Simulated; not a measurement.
# 2H-WS2 on Hf(0001): work function and capacitance, part 2 of 5

Wanted: Δφ, ε and EOT of 2H-WS2 on Hf(0001).

Plane-wave DFT, PBEsol, built-in PAW.

So far, work function, upper face (eV): step 2 (the bare metal) 4.41.

## (3) Film on the metal, relaxed, 7 atoms, units 1

System of this step: 1 unit of 2H-WS2 on Hf(0001). The cell holds 7 atoms: 4 Hf, 2 S and 1 W. Cell: a = 3.180 Å, b = 3.180 Å, c = 32.207 Å, α = 90.0°, β = 90.0°, γ = 120.0°. Regions: metal, 4 atoms (4 Hf); film, 3 atoms (2 S and 1 W). Vacuum lies along c.

The structure is relaxed first, because levels and dipoles at a surface follow the positions of the outer atoms.

input.yaml reads:

```yaml
crystal:
  lattice:
    - [3.18, 0.0, 0.0]
    - [-1.59, 2.753960784, 0.0]
    - [0.0, 0.0, 32.2074030557]
  atoms:
    - { symbol: Hf, position: [0.33333333, 0.66666667, 0.2794388602] }
    - { symbol: Hf, position: [0.0, 0.0, 0.3584246637] }
    - { symbol: Hf, position: [0.33333333, 0.66666667, 0.4374104671] }
    - { symbol: Hf, position: [0.0, 0.0, 0.5163962706] }
    - { symbol: S, position: [0.3333333333, 0.6666666667, 0.6126474335] }
    - { symbol: W, position: [3.3e-09, 0.9999999967, 0.6666042867] }
    - { symbol: S, position: [0.3333333333, 0.6666666667, 0.7205611398] }
kpoints:
  mp_grid: { grid: [12, 12, 1] }
hamiltonian:
  xc: pbesol
scf:
  occupations: { method: fermi_dirac, width: 0.1 }
  convergence: { dr2_threshold: 1.0e-09 }
efield:
  axis: 3
  dipole_correction: true
  ramp_position: 0.97
  ramp_width: 0.06
relax:
  f_tol: 0.01
  max_steps: 90
  constraints: [{ sites: [0, 1] }]
output:
  write_potential: true
  write_density: true
  volumetric_format: npy
```

Launch:

```
dft run input.yaml --threads 8 --pin off --max-ram 12288MiB --backend cpu --events-out ev --progress --plain --runs-dir out
```

Numbers of over 12 decimals in the logs are rounded to 6 here.

What it wrote:

```text
[...]
Crystal: 7 atoms, lattice volume = 282.059 Å³
Basis set: ecut = 420 eV, 5543 PW (Γ), exchange–correlation on 48×48×432 points (8 copies of the dense FFT grid, shifted against one another)
Bands: 78, of which v1, the nominal top of the filled ones, is band 65 counted from 1 (64 counted from 0)
Symmetry: 6 space group operations
[...]
k-points: 19 of 144 (time reversal used)
[...]
SCF iter   1: F=—  HF=-74418.834247 eV  |F-HF|=—  |Δ(HF+E_count)|=         —  Δρ=7.00e-3  dr2=3.55e0  ethr=1.77e-3  p=-0.033 e·Å  D=-2.12e-2 V/Å  ΔV_dip=0.68 eV  dr2_dipole=5.13e-1  V_vac-E_F(+/−)=5.25/4.57 eV  ⟨swp⟩=6.9  Hψ=5661  notcnv=0
[...]
SCF iter  12: F=-74418.751454 eV  HF=-74418.751454 eV  |F-HF|=6.40e-10  |Δ(HF+E_count)|=   4.96e-9  Δρ=2.71e-7  dr2=5.18e-10  ethr=1.00e-12  p=-0.013 e·Å  D=-8.23e-3 V/Å  ΔV_dip=0.26 eV  dr2_dipole=1.20e-10  V_vac-E_F(+/−)=4.69/4.43 eV  ⟨swp⟩=9.1  Hψ=10474  notcnv=0
SCF 1 converged in 12 iterations: F = -74418.751454 eV  dr2 = 5.18e-10
[...]
relax step   1: F+E_penalty+E_count = -74418.75145372 eV  Δ(F+E_penalty+E_count) = +0.000e0 eV  max|allowed force component| = 2.779e0 eV/Å  Δτ_max = 0.0000 Å  (12 SCF iters, accepted)
[...]
SCF iter   1: F=—  HF=-74419.305557 eV  |F-HF|=—  |Δ(HF+E_count)|=         —  Δρ=6.82e-3  dr2=6.10e-1  ethr=4.04e-4  p=-0.013 e·Å  D=-8.23e-3 V/Å  ΔV_dip=0.26 eV  dr2_dipole=1.41e-2  V_vac-E_F(+/−)=4.69/4.42 eV  ⟨swp⟩=1.6  Hψ=5182  notcnv=0
[...]
eigensolver tolerance schedule calibrated: the retry pair's looser diagonalisation under-reported the residual by θ = 0.14 (0.16/decade); ethr = c·dr2/N_el runs at the constant in force after the calibration composes with the one it found (an armed cap, an earlier calibration), c = 4.0e-2
[...]
SCF iter   2: F=—  HF=-74419.359697 eV  |F-HF|=—  |Δ(HF+E_count)|=   5.41e-2  Δρ=7.92e-3  dr2=7.34e-1  ethr=1.90e-4  p=0.036 e·Å  D=2.28e-2 V/Å  ΔV_dip=-0.74 eV  dr2_dipole=6.16e-2  V_vac-E_F(+/−)=3.70/4.44 eV  ⟨swp⟩=3.6  Hψ=3379  notcnv=0
[...]
SCF iter  12: F=-74419.247240 eV  HF=-74419.247240 eV  |F-HF|=2.11e-9  |Δ(HF+E_count)|=   6.59e-9  Δρ=2.62e-7  dr2=3.43e-10  ethr=1.00e-12  p=-0.002 e·Å  D=-1.31e-3 V/Å  ΔV_dip=0.04 eV  dr2_dipole=2.67e-11  V_vac-E_F(+/−)=4.48/4.44 eV  ⟨swp⟩=7.4  Hψ=10530  notcnv=0
SCF 2 converged in 12 iterations: F = -74419.247240 eV  dr2 = 3.43e-10
relax step   2: F+E_penalty+E_count = -74419.24723991 eV  Δ(F+E_penalty+E_count) = -4.958e-1 eV  max|allowed force component| = 5.189e-1 eV/Å  Δτ_max = 0.1948 Å  (12 SCF iters, accepted)
[...]
SCF iter  11: F=-74419.318038 eV  HF=-74419.318038 eV  |F-HF|=2.82e-9  |Δ(HF+E_count)|=   9.52e-9  Δρ=3.83e-7  dr2=8.58e-10  ethr=1.00e-12  p=0.001 e·Å  D=8.30e-4 V/Å  ΔV_dip=-0.03 eV  dr2_dipole=1.29e-12  V_vac-E_F(+/−)=4.42/4.45 eV  ⟨swp⟩=7.9  Hψ=11766  notcnv=0
SCF 3 converged in 11 iterations: F = -74419.318038 eV  dr2 = 8.58e-10
relax step   3: F+E_penalty+E_count = -74419.31803805 eV  Δ(F+E_penalty+E_count) = -7.080e-2 eV  max|allowed force component| = 2.735e-1 eV/Å  Δτ_max = 0.1937 Å  (11 SCF iters, accepted)
[... from here on, the SCF cycles and remarks between the steps are left out ...]
relax step   4: F+E_penalty+E_count = -74419.40876607 eV  Δ(F+E_penalty+E_count) = -9.073e-2 eV  max|allowed force component| = 3.322e-1 eV/Å  Δτ_max = 0.1953 Å  (11 SCF iters, accepted)
relax step   5: F+E_penalty+E_count = -74419.54531140 eV  Δ(F+E_penalty+E_count) = -1.365e-1 eV  max|allowed force component| = 5.725e-1 eV/Å  Δτ_max = 0.1951 Å  (10 SCF iters, accepted)
relax step   6: F+E_penalty+E_count = -74419.74748397 eV  Δ(F+E_penalty+E_count) = -2.022e-1 eV  max|allowed force component| = 7.584e-1 eV/Å  Δτ_max = 0.1949 Å  (10 SCF iters, accepted)
relax step   7: F+E_penalty+E_count = -74419.96497152 eV  Δ(F+E_penalty+E_count) = -2.175e-1 eV  max|allowed force component| = 6.504e-1 eV/Å  Δτ_max = 0.1960 Å  (11 SCF iters, accepted)
relax step   8: F+E_penalty+E_count = -74420.07961296 eV  Δ(F+E_penalty+E_count) = -1.146e-1 eV  max|allowed force component| = 4.307e-1 eV/Å  Δτ_max = 0.1948 Å  (10 SCF iters, accepted)
relax step   9: F+E_penalty+E_count = -74420.17830780 eV  Δ(F+E_penalty+E_count) = -9.869e-2 eV  max|allowed force component| = 2.500e-1 eV/Å  Δτ_max = 0.2000 Å  (11 SCF iters, accepted)
relax step  10: F+E_penalty+E_count = -74420.20896435 eV  Δ(F+E_penalty+E_count) = -3.066e-2 eV  max|allowed force component| = 4.797e-2 eV/Å  Δτ_max = 0.1770 Å  (11 SCF iters, accepted)
relax step  11: F+E_penalty+E_count = -74420.20953127 eV  Δ(F+E_penalty+E_count) = -5.669e-4 eV  max|allowed force component| = 1.850e-2 eV/Å  Δτ_max = 0.0269 Å  (9 SCF iters, accepted)
SCF iter   1: F=—  HF=-74420.209653 eV  |F-HF|=—  |Δ(HF+E_count)|=         —  Δρ=1.96e-4  dr2=4.89e-4  ethr=2.75e-6  p=-0.000 e·Å  D=-4.08e-5 V/Å  ΔV_dip=0.00 eV  dr2_dipole=1.62e-7  V_vac-E_F(+/−)=4.46/4.46 eV  ⟨swp⟩=2.1  Hψ=2762  notcnv=0  defer=2
[...]
SCF iter   7: F=-74420.209577 eV  HF=-74420.209577 eV  |F-HF|=2.26e-9  |Δ(HF+E_count)|=   8.32e-9  Δρ=3.80e-7  dr2=8.63e-10  ethr=1.00e-12  p=-0.000 e·Å  D=-3.89e-5 V/Å  ΔV_dip=0.00 eV  dr2_dipole=1.47e-10  V_vac-E_F(+/−)=4.46/4.46 eV  ⟨swp⟩=9.9  Hψ=11063  notcnv=0
SCF 12 converged in 7 iterations: F = -74420.209577 eV  dr2 = 8.63e-10
relax step  12: F+E_penalty+E_count = -74420.20957734 eV  Δ(F+E_penalty+E_count) = -4.607e-5 eV  max|allowed force component| = 1.071e-3 eV/Å  Δτ_max = 0.0037 Å  (7 SCF iters, accepted)
NSCF: frozen V_eff on 19 k-points
[...]
SCF converged after 7 iterations
Free energy (F): -74420.209577 eV
[...]
Internal energy: -74420.009710 eV  (E = F + TS)
E sigma→0 (E₀):  -74420.109644 eV
Entropy (-TS):   -0.199867 eV (-28.552 meV/atom)
Fermi energy:    6.427140 eV
Dipole field:    D = -0.000025 V/Å  (p = -0.000039 e·Å, saw-weighted, corrected)
Work function:   Φ+ = 4.4603 eV   Φ− = 4.4595 eV
[...]
--- Forces (eV/Å), atoms counted from 1 ---
  atom   1  Hf     0.00000000     0.00000000     0.80757547
  atom   2  Hf    -0.00000000    -0.00000000    -0.80845905
  atom   3  Hf     0.00000000     0.00000000    -0.00043159
  atom   4  Hf    -0.00000000    -0.00000000    -0.00024320
  atom   5  S     -0.00000000    -0.00000000    -0.00011024
  atom   6  W     -0.00000000    -0.00000000     0.00107070
  atom   7  S      0.00000000     0.00000000     0.00059786
  max |Σ_I F_I| component: 5.05e-8 eV/Å
--- Band table (eV; the first three rows and the last of 19) ---
  k-point 0: bands = [... 61 lower, 6.0498, 6.0498, 6.3622, 6.8306, 6.9290, 7.5711, 7.5711, 7.6142, ... 9 higher]
  k-point 1: bands = [... 61 lower, 6.1328, 6.1587, 6.3159, 6.6339, 6.9171, 7.2480, 7.5151, 7.6191, ... 9 higher]
  k-point 2: bands = [... 61 lower, 5.9030, 6.1251, 6.2831, 6.2988, 6.6825, 6.9144, 7.1632, 7.4525, ... 9 higher]
  k-point 18: bands = [... 61 lower, 5.0994, 5.4199, 5.6642, 6.4179, 6.4316, 6.4878, 6.6115, 6.8540, ... 9 higher]
--- Relaxed structure (12 steps of the walk, 12 accepted, 0 SCFs on fresh bases) ---
  F+E_penalty+E_count = -74420.20957734 eV   max|allowed force component| = 1.071e-3 eV/Å
  atoms:
    - { symbol: Hf, position: [0.333333, 0.666667, 0.279439] }
    - { symbol: Hf, position: [2.4005375912354142e-17, 6.344131563378177e-17, 0.358425] }
    - { symbol: Hf, position: [0.333333, 0.666667, 0.437016] }
    - { symbol: Hf, position: [2.472424714096996e-17, 6.344131563378176e-17, 0.514478] }
    - { symbol: S, position: [0.333333, 0.666667, 0.569522] }
    - { symbol: W, position: [1.1102230246251565e-16, 1.000000, 0.621427] }
    - { symbol: S, position: [0.333333, 0.666667, 0.669053] }
```

Wall time 63 s (8 threads of Arm Neoverse V2, shared host); peak memory 1.4 GiB; 8.1 min of CPU time.

Relaxation path:

```csv
step,energy less that of the first step (eV),largest force component (eV/Å)
1,0.0000,2.7786
2,-0.4958,0.5189
3,-0.5666,0.2735
4,-0.6573,0.3322
5,-0.7939,0.5725
6,-0.9960,0.7584
7,-1.2135,0.6504
8,-1.3282,0.4307
9,-1.4269,0.2500
10,-1.4575,0.0480
11,-1.4581,0.0185
12,-1.4581,0.0011
```

Forces are held to the 6 operations that the run works with; a distortion that breaks them can't arise in this run.

The atoms that moved most (Å):

```csv
atom,dx,dy,dz,length
S7,0.000,0.000,-1.659,1.659
W6,0.000,0.000,-1.455,1.455
S5,0.000,0.000,-1.389,1.389
Hf4,0.000,0.000,-0.062,0.062
Hf3,0.000,0.000,-0.013,0.013
```

This step gave:

| Property | Result |
| --- | --- |
| energy at zero smearing | -74420.1096 eV |
| work function, upper face | 4.460 eV |
| dipole along the normal | -3.92e-5 e·Å |

Running mean over 2.544 and then 6.476 Å of the planar mean; the ramp of the sawtooth is left out. The electron's electrostatic potential energy less the Fermi level by z:

```
z (Å)  electron's electrostatic potential energy less the Fermi level (eV)
    4                                                                 4.21
    5                                                                 3.18
    6                                                                 1.43
    7                                                               -0.388
    8                                                                -2.19
    9                                                                -3.99
   10                                                                -5.73
   11                                                                -6.98
   12                                                                -7.29
   13                                                                -7.32
   14                                                                -7.56
   15                                                                -7.88
   16                                                                -8.31
   17                                                                -9.05
   18                                                                -9.71
   19                                                                -9.39
   20                                                                -8.13
   21                                                                -6.04
   22                                                                -3.97
   23                                                                -1.47
   24                                                                 1.09
   25                                                                 3.14
   26                                                                 4.17
   27                                                                 4.44
   28                                                                 4.46
```

The relaxation took 12 steps and lowered the energy by 1.5 eV; the largest force on the free atoms ends at 0.0011 eV/Å.

The work function is now 4.46 eV, +0.05 eV from the bare metal.

## (4) Single point, 7 atoms, units 1, field 0.1 V/Å

A sawtooth potential applies the field, turning back in the middle of the vacuum. With the dipole correction the typed value is the field outside the slab. The induced dipole is small, so the SCF threshold is tight.

input.yaml reads:

```yaml
crystal:
  lattice:
    - [3.18, 0.0, 0.0]
    - [-1.59, 2.753960784, 0.0]
    - [0.0, 0.0, 32.2074030557]
  atoms:
    - { symbol: Hf, position: [0.3333333333, 0.6666666667, 0.2794388602] }
    - { symbol: Hf, position: [0.0, 0.0, 0.3584246637] }
    - { symbol: Hf, position: [0.3333333333, 0.6666666667, 0.4370162341] }
    - { symbol: Hf, position: [0.0, 0.0, 0.5144783371] }
    - { symbol: S, position: [0.3333333333, 0.6666666667, 0.5695215805] }
    - { symbol: W, position: [0.0, 1.0, 0.6214265152] }
    - { symbol: S, position: [0.3333333333, 0.6666666667, 0.6690527575] }
kpoints:
  mp_grid: { grid: [12, 12, 1] }
hamiltonian:
  xc: pbesol
scf:
  occupations: { method: fermi_dirac, width: 0.1 }
  convergence: { dr2_threshold: 1.0e-10 }
efield:
  axis: 3
  dipole_correction: true
  ramp_position: 0.97
  ramp_width: 0.06
  amplitude: 0.1
output:
  write_potential: true
  write_density: true
  volumetric_format: npy
```

What it wrote:

```text
[...]
Crystal: 7 atoms, lattice volume = 282.059 Å³
Basis set: ecut = 420 eV, 5543 PW (Γ)
Bands: 78, of which v1, the nominal top of the filled ones, is band 65 counted from 1 (64 counted from 0)
Symmetry: 6 space group operations
[...]
k-points: 19 of 144 (time reversal used)
[...]
SCF iter   1: F=—  HF=-74422.840052 eV  |F-HF|=—  |Δ(HF+E_count)|=         —  Δρ=3.54e-2  dr2=6.02e1  ethr=3.10e-3  p=0.075 e·Å  D=4.79e-2 V/Å  ΔV_dip=-1.54 eV  dr2_dipole=2.79e-1  V_vac-E_F(+/−)=7.61/6.20 eV  ⟨swp⟩=7.4  Hψ=6068  notcnv=0  defer=1
[...]
SCF iter  16: F=-74420.213520 eV  HF=-74420.213520 eV  |F-HF|=8.73e-11  |Δ(HF+E_count)|=  8.73e-11  Δρ=5.88e-8  dr2=1.90e-11  ethr=1.00e-12  p=0.077 e·Å  D=4.94e-2 V/Å  ΔV_dip=-1.59 eV  dr2_dipole=2.53e-12  V_vac-E_F(+/−)=5.27/3.90 eV  ⟨swp⟩=7.1  Hψ=4931  notcnv=0
SCF 1 converged in 16 iterations: F = -74420.213520 eV  dr2 = 1.90e-11
[...]
SCF converged after 16 iterations
Free energy (F): -74420.213520 eV
[...]
Internal energy: -74420.014005 eV  (E = F + TS)
E sigma→0 (E₀):  -74420.113762 eV
Entropy (-TS):   -0.199515 eV (-28.502 meV/atom)
Fermi energy:    6.347542 eV
Dipole field:    D = 0.049379 V/Å  (p = 0.076970 e·Å, saw-weighted, corrected)
Work function:   not extracted (applied field tilts the vacuum); planar V_es + V_field profile in the machine report
[...]
--- Band table (eV; the first three rows and the last of 19) ---
  k-point 0: bands = [... 61 lower, 5.9722, 5.9722, 6.2682, 6.7452, 6.8504, 7.4919, 7.4919, 7.5348, ... 9 higher]
  k-point 1: bands = [... 61 lower, 6.0553, 6.0807, 6.2267, 6.5485, 6.8366, 7.1687, 7.4367, 7.5415, ... 9 higher]
  k-point 2: bands = [... 61 lower, 5.8233, 6.0439, 6.1993, 6.2215, 6.6032, 6.8321, 7.0853, 7.3769, ... 9 higher]
  k-point 18: bands = [... 61 lower, 5.0197, 5.3405, 5.5846, 6.3391, 6.3520, 6.4129, 6.5334, 6.7757, ... 9 higher]
```

Elapsed: 9.3 s, on 8 threads; peak memory 1.3 GiB.

Reading the cycles: dr2 is the Hartree energy of the density residual (eV), the measure of convergence; HF is the Harris–Foulkes estimate of the energy, which meets the free energy F at convergence.

Numbers from this step:

| Property | Result |
| --- | --- |
| energy at zero smearing | -74420.1138 eV |
| dipole along the normal | 0.07697 e·Å |

The dipole is 0.0770 e·Å.

## (5) Atoms held, 7 atoms, units 1, field -0.1 V/Å

Edit input.yaml of step 4 so:

```diff
@@ -25,3 +25,3 @@
   ramp_width: 0.06
-  amplitude: 0.1
+  amplitude: -0.1
 output:
```

What it wrote:

```text
[...]
Crystal: 7 atoms, lattice volume = 282.059 Å³
Basis set: ecut = 420 eV, 5543 PW (Γ)
Bands: 78, of which v1, the nominal top of the filled ones, is band 65 counted from 1 (64 counted from 0)
Symmetry: 6 space group operations
[...]
k-points: 19 of 144 (time reversal used)
[...]
SCF iter   1: F=—  HF=-74422.871088 eV  |F-HF|=—  |Δ(HF+E_count)|=         —  Δρ=3.55e-2  dr2=6.08e1  ethr=3.10e-3  p=-0.075 e·Å  D=-4.79e-2 V/Å  ΔV_dip=1.54 eV  dr2_dipole=2.96e-1  V_vac-E_F(+/−)=6.13/7.39 eV  ⟨swp⟩=7.3  Hψ=6045  notcnv=0  defer=1
[...]
SCF iter  15: F=-74420.213523 eV  HF=-74420.213523 eV  |F-HF|=1.89e-10  |Δ(HF+E_count)|=  6.11e-10  Δρ=1.58e-7  dr2=7.36e-11  ethr=1.00e-12  p=-0.077 e·Å  D=-4.94e-2 V/Å  ΔV_dip=1.59 eV  dr2_dipole=6.67e-13  V_vac-E_F(+/−)=3.75/4.97 eV  ⟨swp⟩=5.8  Hψ=6042  notcnv=0
SCF 1 converged in 15 iterations: F = -74420.213523 eV  dr2 = 7.36e-11
[...]
SCF converged after 15 iterations
Free energy (F): -74420.213523 eV
[...]
Internal energy: -74420.013332 eV  (E = F + TS)
E sigma→0 (E₀):  -74420.113428 eV
Entropy (-TS):   -0.200191 eV (-28.599 meV/atom)
Fermi energy:    6.505532 eV
Dipole field:    D = -0.049357 V/Å  (p = -0.076935 e·Å, saw-weighted, corrected)
Work function:   not extracted (applied field tilts the vacuum); planar V_es + V_field profile in the machine report
[...]
--- Band table (eV; the first three rows and the last of 19) ---
  k-point 0: bands = [... 61 lower, 6.1262, 6.1262, 6.4545, 6.9150, 7.0063, 7.6491, 7.6491, 7.6924, ... 9 higher]
  k-point 1: bands = [... 61 lower, 6.2092, 6.2355, 6.4033, 6.7183, 6.9965, 7.3261, 7.5922, 7.6953, ... 9 higher]
  k-point 2: bands = [... 61 lower, 5.9813, 6.2048, 6.3658, 6.3748, 6.7606, 6.9954, 7.2398, 7.5268, ... 9 higher]
  k-point 18: bands = [... 61 lower, 5.1778, 5.4980, 5.7425, 6.4954, 6.5100, 6.5615, 6.6884, 6.9311, ... 9 higher]
```

It took 9.1 s on 8 threads; peak memory 1.3 GiB; 69 s of CPU time.

Numbers from this step:

```
energy at zero smearing : -74420.1134 eV
dipole along the normal : -0.07694 e·Å
```

The dipole is -0.0769 e·Å.

## (6) Response with the atoms held, 7 atoms, units 1

This step: plane-wave DFT, PBEsol, built-in PAW; a film on a metal in a field, atoms held.

The two fields give this film's response with the atoms held: the electronic part.

Numbers from this step:

| Item | Value |
| --- | --- |
| equivalent conductor thickness p/(ε₀AE) | 15.90 Å |
| distance between the outer atoms | 12.55 Å |
| vacuum-equivalent thickness | -0.9755 Å |
| film thickness | 4.978 Å |

Local field over the applied field, running mean. From the potentials at -0.1 and 0.1 V/Å; running mean over 2.544 and then 6.476 Å. Local field over applied field against z:

z (Å), local field over applied field and a bar from the least value:
```
      4.5      0.606 ####################
      5.0      0.701 #######################
      5.5      0.678 ######################
      6.0      0.598 ####################
      6.5      0.519 #################
      7.0      0.442 ###############
      7.5      0.366 ############
      8.0      0.290 ##########
      8.5      0.216 #######
      9.0      0.148 #####
      9.5      0.088 ###
     10.0      0.042 ##
     10.5      0.013 #
     11.0     -0.003 
     11.5     -0.007 
     12.0     -0.006 
     12.5     -0.003 
     13.0     -0.001 
     13.5     -0.001 
     14.0      0.000 
     14.5      0.000 
     15.0      0.001 
     15.5      0.002 
     16.0      0.004 
     16.5      0.005 
     17.0      0.007 
     17.5      0.010 #
     18.0      0.017 #
     18.5      0.029 #
     19.0      0.052 ##
     19.5      0.089 ###
     20.0      0.138 #####
     20.5      0.200 #######
     21.0      0.269 #########
     21.5      0.343 ###########
     22.0      0.419 ##############
     22.5      0.494 ################
     23.0      0.569 ###################
     23.5      0.645 #####################
     24.0      0.718 #######################
     24.5      0.789 ##########################
     25.0      0.853 ############################
     25.5      0.902 #############################
     26.0      0.922 ##############################
     26.5      0.915 ##############################
```

Electrons, planar mean, per unit field. Induced electron density against z:

```
z (Å)  induced electron density (e/Å³ per V/Å)
    5                                   2.5e-4
    6                                  0.00122
    7                                  0.00356
    8                                  0.00133
    9                                  -6.2e-4
   10                                   1.9e-4
   11                                  -1.5e-4
   12                                   7.4e-5
   13                                  -1.1e-4
   14                                   1.3e-4
   15                                  -8.1e-5
   16                                   4.6e-5
   17                                  -6.1e-5
   18                                  -1.3e-4
   19                                   1.2e-4
   20                                  -8.3e-4
   21                                  -8.5e-5
   22                                 -0.00178
   23                                 -0.00253
   24                                  -4.1e-4
   25                                  -5.0e-5
   26                                  -5.3e-6
```

By hand: between -0.1 and 0.1 V/Å the dipole changes by 0.1539 e·Å, a slope of 0.7695 e·Å²/V. A perfect conductor of thickness t has p = ε₀AEt, so t = 180.95 × 0.7695 / 8.758 = 15.90 Å (e/ε₀ = 180.95 V·Å, A in Å²).

From the metal's top layer to the film's top atom it is 5.0 Å, gap included. Seen from far outside, the potential is that of a bare conductor whose surface lies 0.98 Å over the top atom: the vacuum-equivalent thickness, -0.98 Å.

(Part 2 of 5 ends here.)

[Logs are printed without paths, hosts, clocks, repeated set-up lines and the standing remarks that a program may print on its own settings, such as how far it seeks lower states.]

[Hosts, paths, dates, database ids (printed as entryN), source tags and the programs' standing remarks are cut or masked in the printed files.]

[Maps of the electrostatic potential energy from the program leave out the sawtooth potential of an applied field or a dipole correction, so their vacuum need not be flat; planar profiles and work functions include it.]
